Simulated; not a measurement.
Entries from a set of simulations; values are calculated unless marked as measured.

## Stack of 1T-ZrO2 under honeycomb GeC, upper layer turned by 180° in a perpendicular field

The cell holds 5 atoms: 2 O, 1 Zr, 1 C and 1 Ge. Its edges and angles: a = 3.211 Å, b = 3.211 Å, c = 23.058 Å, α = 90.0°, β = 90.0°, γ = 120.0°. Regions: layer 1: 1T-ZrO2, 3 atoms (2 O and 1 Zr); layer 2: honeycomb GeC, 2 atoms (1 C and 1 Ge). Vacuum lies along c.

```xyz
5
Lattice="3.2111 0.0000 0.0000 -1.6056 2.7809 0.0000 0.0000 0.0000 23.0581" Properties=species:S:1:pos:R:3
O     1.6056    0.9270    9.0000
Zr    0.0000    0.0000    9.9561
O     0.0000    1.8539   10.9123
C     1.6056    0.9270   14.0581
Ge    0.0000    0.0000   14.0498
```

| Quantity | Value |
| --- | --- |
| method | plane-wave DFT, LDA, built-in PAW (and 3 further levels or steps) |
| program | unnamed code |
| settings of one run | cutoff 420 eV, 18×18×1 k-mesh, smearing width 0.02585 eV, 2 layers, stack of 1T-ZrO2 under honeycomb GeC, upper layer turned by 180° |
| cost | 11 runs, 4.4 min in all on 4 threads of Arm Neoverse V1, shared host (the runs of this entry) |
| notes | The program’s warnings: xc potential rough in thin density. Semilocal functionals give gaps that are too small, and excitons are not included. The field series itself is without spin-orbit coupling. |
| gap without field | 1.29 eV |
| ionisation energy, upper face | 5.15 eV |
| electron affinity, upper face | 3.86 eV |
| step between the vacuum levels | -0.0459 eV |
| equivalent conductor thickness, atoms held | 5.78 Å |
| largest split over 2k that stays linear in k at 0.3 V/Å | 0 eV Å |

The induced dipole equals that of a perfect conductor 5.78 Å thick, while the outer atoms lie 5.06 Å apart; an out-of-plane ε follows only once a thickness t is chosen, by 1 − 1/ε = 5.78 Å / t. The two faces differ: the vacuum level above lies 0.05 eV lower than the one below.

[Logs are printed without paths, hosts, clocks, repeated set-up lines and the standing remarks that a program may print on its own settings, such as how far it seeks lower states.]

[Hosts, paths, dates, database ids (printed as entryN), source tags and the programs' standing remarks are cut or masked in the printed files.]

[Maps of the electrostatic potential energy from the program leave out the sawtooth potential of an applied field or a dipole correction, so their vacuum need not be flat; planar profiles and work functions include it.]
